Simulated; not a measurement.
## Lattice dynamics of GaBi (model cell, started as NiAs type)

Wanted: phonon frequencies of GaBi (model cell, started as NiAs type) and what follows from them.

Main program and level: unnamed code; DFT PBEsol, scalar-relativistic, plane waves, PAW; PAW set soft_1.

The structure was built from a prototype and need not be the compound's stable phase.

## (1) The structure

Symmetry: P6_3/mmc, No. 194, hexagonal system. The conventional cell has a = 4.006 Å, b = 4.006 Å, c = 6.409 Å, α = 90.00°, β = 90.00°, γ = 120.00°. Nearest to Ga lie 6 Bi at 2.81 Å. Nearest to Bi lie 6 Ga at 2.81 Å. Farther neighbours are not listed.

## (2) Rough relaxation

A rough relaxation comes first, because large forces or stress need no tight tolerances yet.

input.yaml

```yaml
crystal:
  lattice:
    - [4.00562, 0.0, 0.0]
    - [-2.00281, 3.46897, 0.0]
    - [0.0, 0.0, 6.40899]
  atoms:
    - { symbol: Ga, position: [0.0, 0.0, 0.0] }
    - { symbol: Ga, position: [0.0, 0.0, 0.5] }
    - { symbol: Bi, position: [0.333333, 0.666667, 0.25] }
    - { symbol: Bi, position: [0.666667, 0.333333, 0.75] }
kpoints:
  mp_grid: { grid: [6, 6, 4] }
hamiltonian:
  xc: pbesol
  pseudopotentials: { kind: paw, paw: { folder: soft_1 }, xc_functional: pbe }
scf:
  occupations: { method: gaussian, width: 0.1 }
output:
  forces: true
  stress: true
  eigenvalues: true
relax:
  adjacent_minimum: "off"
  f_tol: 0.05
  max_steps: 80
  cell: { stress_tol: 0.5 }
```

The run is started by

```bash
$ dft run input.yaml --threads 4 --pin off --max-ram 10240MiB --backend cpu --events-out ev --progress --plain --runs-dir out
```

Numbers of over 12 decimals in the logs are rounded to 6 here.

The log of the run:

```text
[...]
F+E_penalty+E_count = -31974.95357419 eV   max|allowed force component| = 6.708e-17 eV/Å   (the final SCF, on the basis selected at the relaxed cell)
  cell:  # Å, volume = 103.2685 Å³
    - [4.216269, 0, 0]
    - [-2.108135, 3.651396, 0]
    - [0, 0, 6.707809]
  atoms:
    - { symbol: Ga, position: [0, 0, 0] }
    - { symbol: Ga, position: [0, 0, 0.5] }
    - { symbol: Bi, position: [0.333333, 0.666667, 0.25] }
    - { symbol: Bi, position: [0.666667, 0.333333, 0.75] }
[key lines of the parts left out:]
SCF converged after 6 iterations
Free energy (F): -31974.953574 eV
Fermi energy:    10.337817 eV
P = ⅓ Tr σ = 0.1452 GPa (1.452 kbar)
```

Run time: 7.7 s. Hardware: 4 threads of Arm Neoverse N1, shared host; peak memory 0.44 GiB.

The steps of the relaxation:

```
step  energy less that of the first step (eV)  largest force component (eV/Å)  pressure (GPa)  volume (Å³)
   1                                   0.0000                          0.0000           11.89        89.06
   2                                  -0.4601                          0.0000            0.64       102.33
   3                                  -0.4641                          0.0000            0.15       103.27
  4*                                  -0.4658                          0.0000            0.15       103.27
```

Relaxation steps marked * repeat the geometry before them on a plane-wave basis chosen anew for their cell, so energy and pressure can jump there.

Forces are held to the 24 operations that the run works with; a distortion that breaks them can't arise in this run.

```
conventional cell, symmetrised  before  after   change
                         a (Å)   4.006  4.216   +5.3 %
                         b (Å)   4.006  4.216   +5.3 %
                         c (Å)   6.409  6.708   +4.7 %
              volume (Å³/atom)   22.26  25.82  +16.0 %
```

The relaxed structure:

```xyz
4
Lattice="4.2163 0.0000 0.0000 -2.1081 3.6514 0.0000 0.0000 0.0000 6.7078" Properties=species:S:1:pos:R:3 pbc="T T T"
Ga    0.0000    0.0000    0.0000
Ga    0.0000    0.0000    3.3539
Bi    0.0000    2.4343    1.6770
Bi    2.1081    1.2171    5.0309
```

This step gave:

```
pressure          : 0.1452 GPa
volume per atom   : 25.82 Å³
gap on the k-mesh : 0 eV
```

In this step the volume went from 22.26 to 25.82 Å³/atom.

## (3) Bringing the structure to rest

Harmonic phonons are second derivatives at a point where the forces vanish, and they are wanted at zero stress, so atoms and cell are relaxed first.

input.yaml, the sections that differ from step 2:

```yaml
crystal:
  lattice:
    - [4.2162690903, 0.0, 0.0]
    - [-2.1081345451, 3.6513961414, 0.0]
    - [0.0, 0.0, 6.7078088507]
  atoms:
    - { symbol: Ga, position: [0.0, 0.0, 0.0] }
    - { symbol: Ga, position: [0.0, 0.0, 0.5] }
    - { symbol: Bi, position: [0.3333333333, 0.6666666667, 0.25] }
    - { symbol: Bi, position: [0.6666666667, 0.3333333333, 0.75] }
kpoints:
  mp_grid: { grid: [12, 12, 6] }
relax:
  adjacent_minimum: "off"
  f_tol: 0.005
  max_steps: 80
  cell: { stress_tol: 0.05 }
# hamiltonian, scf, output: as in step 2
```

The log of the run:

```text
[...]
Crystal: 4 atoms, lattice volume = 103.269 Å³
Basis set: ecut = 420 eV, 2009 PW (Γ), exchange–correlation on 60×60×90 points (8 copies of the dense FFT grid, shifted against one another)
Bands: 34, of which v1, the nominal top of the filled ones, is band 28 counted from 1 (27 counted from 0)
Symmetry: 24 space group operations
[...]
k-points: 76 of 864
[...]
--- Relaxed structure (5 steps of the walk, 5 accepted, 1 SCFs on fresh bases) ---
[...]
cell:  # Å, volume = 103.5144 Å³
    - [4.182398, -2.8635746152595295e-11, 0]
    - [-2.091199, 3.622063, 0]
    - [0, 0, 6.833126]
  atoms:
    - { symbol: Ga, position: [0, 0, 0] }
    - { symbol: Ga, position: [0, 0, 0.500000] }
    - { symbol: Bi, position: [0.333333, 0.666667, 0.250000] }
    - { symbol: Bi, position: [0.666667, 0.333333, 0.750000] }
[key lines of the parts left out:]
SCF converged after 5 iterations
Free energy (F): -31974.896252 eV
Fermi energy:    10.170848 eV
P = ⅓ Tr σ = 0.0075 GPa (0.075 kbar)
```

Elapsed: 39 s, on 4 threads; peak memory 0.55 GiB.

Step by step:

```
step  energy less that of the first step (eV)  largest force component (eV/Å)  pressure (GPa)  volume (Å³)
   1                                   0.0000                          0.0000            0.26       103.27
   2                                  -0.0006                          0.0000           -0.16       104.02
   3                                  -0.0011                          0.0000           -0.07       103.82
   4                                  -0.0017                          0.0000            0.01       103.55
   5                                  -0.0018                          0.0000            0.01       103.51
  6*                                  -0.0018                          0.0000            0.01       103.51
```

Relaxation steps marked * repeat the geometry before them on a plane-wave basis chosen anew for their cell, so energy and pressure can jump there.

The run keeps the 24 symmetry operations that it works with, so distortions that break them were not tested.

```
conventional cell, symmetrised  before  after  change
                         a (Å)   4.216  4.182  -0.8 %
                         b (Å)   4.216  4.182  -0.8 %
                         c (Å)   6.708  6.833  +1.9 %
              volume (Å³/atom)   25.82  25.88  +0.2 %
```

Final coordinates:

```cif
data_structure
_symmetry_space_group_name_H-M 'P 1'
_symmetry_Int_Tables_number 1
_cell_length_a 4.1824
_cell_length_b 4.1824
_cell_length_c 6.8331
_cell_angle_alpha 90.000
_cell_angle_beta 90.000
_cell_angle_gamma 120.000
_cell_volume 103.51
loop_
_atom_site_label
_atom_site_type_symbol
_atom_site_fract_x
_atom_site_fract_y
_atom_site_fract_z
_atom_site_occupancy
Ga1 Ga 0.00000 0.00000 0.00000 1
Ga2 Ga 0.00000 0.00000 0.50000 1
Bi3 Bi 0.33333 0.66667 0.25000 1
Bi4 Bi 0.66667 0.33333 0.75000 1
```

Numbers from this step:

```
pressure        : 0.007504 GPa
volume per atom : 25.88 Å³
```

In this step the volume went from 25.82 to 25.88 Å³/atom.

## (4) Tight relaxation

Phonons need a cell at rest on their own settings, so the relaxation is repeated with tight tolerances on forces and stress, using the mesh and the filling of the phonon run that follows.

input.yaml, the sections that differ from step 3:

```yaml
crystal:
  lattice:
    - [4.1823978968, 0.0, 0.0]
    - [-2.0911989484, 3.6220628274, 0.0]
    - [0.0, 0.0, 6.8331260659]
  atoms:
    - { symbol: Ga, position: [0.0, 0.0, 0.0] }
    - { symbol: Ga, position: [0.0, 0.0, 0.5] }
    - { symbol: Bi, position: [0.3333333333, 0.6666666667, 0.25] }
    - { symbol: Bi, position: [0.6666666667, 0.3333333333, 0.75] }
scf:
  occupations: { method: methfessel_paxton, width: 0.2 }
relax:
  adjacent_minimum: "off"
  f_tol: 0.001
  max_steps: 60
  cell: { stress_tol: 0.01 }
# kpoints, hamiltonian, output: as in step 3
```

The log of the run:

```text
[...]
Crystal: 4 atoms, lattice volume = 103.514 Å³
Basis set: ecut = 420 eV, 1985 PW (Γ), exchange–correlation on 60×60×96 points (8 copies of the dense FFT grid, shifted against one another)
Bands: 34, of which v1, the nominal top of the filled ones, is band 28 counted from 1 (27 counted from 0)
Symmetry: 24 space group operations
[...]
k-points: 76 of 864
[...]
--- Relaxed structure (4 steps of the walk, 4 accepted, 1 SCFs on fresh bases) ---
[...]
cell:  # Å, volume = 103.5122 Å³
    - [4.184652, 0, 0]
    - [-2.092326, 3.624015, 0]
    - [0, 0, 6.825620]
  atoms:
    - { symbol: Ga, position: [0, 0, 0.0] }
    - { symbol: Ga, position: [0, 0, 0.5] }
    - { symbol: Bi, position: [0.333333, 0.666667, 0.25] }
    - { symbol: Bi, position: [0.666667, 0.333333, 0.75] }
[key lines of the parts left out:]
SCF converged after 6 iterations
Free energy (F): -31974.890748 eV
Fermi energy:    10.167223 eV
P = ⅓ Tr σ = 0.0025 GPa (0.025 kbar)
```

Elapsed: 35 s, on 4 threads; peak memory 0.55 GiB.

The steps of the relaxation:

```
step  energy less that of the first step (eV)  largest force component (eV/Å)  pressure (GPa)  volume (Å³)
   1                                   0.0000                          0.0000           -0.01       103.51
   2                                   0.0000                          0.0000            0.00       103.50
   3                                   0.0000                          0.0000            0.01       103.50
   4                                   0.0000                          0.0000            0.00       103.51
  5*                                   0.0000                          0.0000            0.00       103.51
```

Relaxation steps marked * repeat the geometry before them on a plane-wave basis chosen anew for their cell, so energy and pressure can jump there.

Forces are held to the 24 operations that the run works with; a distortion that breaks them can't arise in this run.

```
conventional cell, symmetrised  before  after  change
                         a (Å)   4.182  4.185  +0.1 %
                         b (Å)   4.182  4.185  +0.1 %
                         c (Å)   6.833  6.826  -0.1 %
              volume (Å³/atom)   25.88  25.88  -0.0 %
```

The relaxed structure:

```cif
data_structure
_symmetry_space_group_name_H-M 'P 1'
_symmetry_Int_Tables_number 1
_cell_length_a 4.1847
_cell_length_b 4.1847
_cell_length_c 6.8256
_cell_angle_alpha 90.000
_cell_angle_beta 90.000
_cell_angle_gamma 120.000
_cell_volume 103.51
loop_
_atom_site_label
_atom_site_type_symbol
_atom_site_fract_x
_atom_site_fract_y
_atom_site_fract_z
_atom_site_occupancy
Ga1 Ga 0.00000 0.00000 0.00000 1
Ga2 Ga 0.00000 0.00000 0.50000 1
Bi3 Bi 0.33333 0.66667 0.25000 1
Bi4 Bi 0.66667 0.33333 0.75000 1
```

Numbers from this step:

| Property | Result |
| --- | --- |
| pressure | 0.002463 GPa |

The forces vanish by symmetry and the pressure is 0.002 GPa, within the tolerances set. The cell now holds 25.88 Å³/atom.

## (5) Modes at Γ

The zone centre comes first: it holds the modes that light can see, as far as symmetry allows. No field response is asked, since the mesh shows no gap.

input.yaml, the sections that differ from step 4:

```yaml
crystal:
  lattice:
    - [4.1846519408, 0.0, 0.0]
    - [-2.0923259704, 3.6240148867, 0.0]
    - [0.0, 0.0, 6.8256204169]
  atoms:
    - { symbol: Ga, position: [0.0, 0.0, 0.0] }
    - { symbol: Ga, position: [0.0, 0.0, 0.5] }
    - { symbol: Bi, position: [0.3333333333, 0.6666666667, 0.25] }
    - { symbol: Bi, position: [0.6666666667, 0.3333333333, 0.75] }
output:
  eigenvalues: true
phonons:
  method: dfpt
# kpoints, hamiltonian, scf: as in step 4
# relax: removed
```

The log of the run:

```text
[...]
Crystal: 4 atoms, lattice volume = 103.512 Å³
Basis set: ecut = 420 eV, 1985 PW (Γ), exchange–correlation on 60×60×96 points (8 copies of the dense FFT grid, shifted against one another)
Bands: 34, of which v1, the nominal top of the filled ones, is band 28 counted from 1 (27 counted from 0)
Symmetry: 24 space group operations
k-points: 242 of 864 (irreducible under 2 space group operations, time reversal used)
[...]
SCF iter   1: F=—  HF=-31975.090687 eV  |F-HF|=—  |Δ(HF+E_count)|=         —  Δρ=2.21e-2  dr2=6.03e-1  ethr=3.10e-3  ⟨swp⟩=6.4  Hψ=32902  notcnv=0
[...]
SCF iter  12: F=-31974.890748 eV  HF=-31974.890748 eV  |F-HF|=7.28e-12  |Δ(HF+E_count)|=  1.09e-11  S|Δr|=    0.00e0  Δρ=2.45e-8  dr2=8.91e-13  ethr=1.00e-12  ⟨swp⟩=9.0  Hψ=38989  notcnv=0
SCF 1 converged in 12 iterations: F = -31974.890748 eV  dr2 = 8.91e-13
[...]
DFPT response loops at Γ: preconditioner auto → Kerker (q_TF=auto, 2.463 Å⁻¹) (partly filled bands, converged f_vac=0.000); β = 1.00, the filter's whole step (`scf.mixing.beta` (0.50) is not read by the response loops under this deck's `scf.mixing.preconditioner`; to damp them name `kerker` or `kerker_dos`, under which they read `scf.mixing.beta`, and type it under 1.00, their step now; both keys bind the ground state too); Broyden in place of MSR1
SCF converged after 12 iterations
[...]
Free energy (F): -31974.890748 eV
[...]
Internal energy: -31974.887122 eV  (E = F + TS)
E sigma→0 (E₀):  -31974.889841 eV
Entropy (-TS):   -0.003626 eV (-0.907 meV/atom)
Fermi energy:    10.167223 eV
[...]
--- Band table (eV; the first three rows and the last of 242) ---
  k-point 0: bands = [... 24 lower, 10.0634, 10.0634, 10.6084, 10.7076, 10.7076, 11.6360, 13.4816, 13.4816, ... 2 higher]
  k-point 1: bands = [... 24 lower, 10.1092, 10.1092, 10.6317, 10.6735, 10.6735, 11.5334, 13.4636, 13.4636, ... 2 higher]
  k-point 2: bands = [... 24 lower, 10.2350, 10.2350, 10.5683, 10.5683, 10.7549, 11.2801, 13.4931, 13.4931, ... 2 higher]
  k-point 241: bands = [... 24 lower, 6.5640, 6.5640, 9.1462, 9.1462, 11.3095, 11.3095, 12.6740, 12.6740, ... 2 higher]
--- Phonons (Γ-DFPT): 4 representative perturbations + reference, on 242 of 864 k-points (Σ response iterations 13) ---
  k mesh reduced under 2 symmetry operations, with k and −k counted as one. Each operation leaves every solved perturbation unchanged. A smaller set is not used because it would not reduce the number of displacements times k-points to solve
  ASR residual: 5.290e-5 → 0.000e0 eV/Å²; symmetrization residual: 5.019e-5 eV/Å²
  ASR residual per site (eV/Å²): 5.29e-5 5.29e-5 2.10e-6 2.10e-6
  Γ frequencies (cm⁻¹): 0.00 0.00 0.00 56.15 56.15 70.60 88.32 97.35 97.35 116.40 116.40 132.76
  non-analytic LO–TO correction: not included (Born effective charges unavailable; polar crystals: no LO–TO splitting at Γ)
```

Run time: 3.4 min. Hardware: 4 threads; peak memory 2.8 GiB.

Numbers from this step:

```yaml
sum_rule_residual_before_enforcement: 5.29e-5 eV/Å²
point_group: 6/mmm
highest_optical_mode_at_the_zone_centre_no_lo_to_term: 132.8 cm⁻¹
lowest_optical_zone_centre_mode: 56.15 cm⁻¹
```

Patterns of degenerate modes are one choice out of their space. Modes at Γ, with each element's share of the kinetic energy:

```
mode  frequency (cm⁻¹)  symmetry  Ga %  Bi %
   1               0.0  acoustic    25    75
   2               0.0  acoustic    25    75
   3               0.0  acoustic    25    75
   4              56.1       E2g     0   100
   5              56.1       E2g     0   100
   6              70.6       B1g     0   100
   7              88.3       A2u    75    25
   8              97.3       E2u   100     0
   9              97.3       E2u   100     0
  10             116.4       E1u    75    25
  11             116.4       E1u    75    25
  12             132.8       B2u   100     0
```

Displacements in mode 5 (56.1 cm⁻¹), the largest set to 1:
```
Ga1  0.00  0.00  0.00
Ga2  0.00  0.00  0.00
Bi3  1.00 -0.81  0.00
Bi4 -1.00  0.81  0.00
```

Displacements in mode 12 (132.8 cm⁻¹), the largest set to 1:
```
Ga1  0.00  0.00  1.00
Ga2  0.00  0.00 -1.00
Bi3  0.00  0.00  0.00
Bi4  0.00  0.00  0.00
```

Before it was imposed, the acoustic sum rule was missed by 5.3e-5 eV/Å². Small misses are needed for a sound result but don't prove that mesh and cutoff are converged. The lowest optical mode is real, 56.1 cm⁻¹.

(Part 1 of 2 ends here.)

[Logs are printed without paths, hosts, clocks, repeated set-up lines and the standing remarks that a program may print on its own settings, such as how far it seeks lower states.]

[Hosts, paths, dates, database ids (printed as entryN), source tags and the programs' standing remarks are cut or masked in the printed files.]
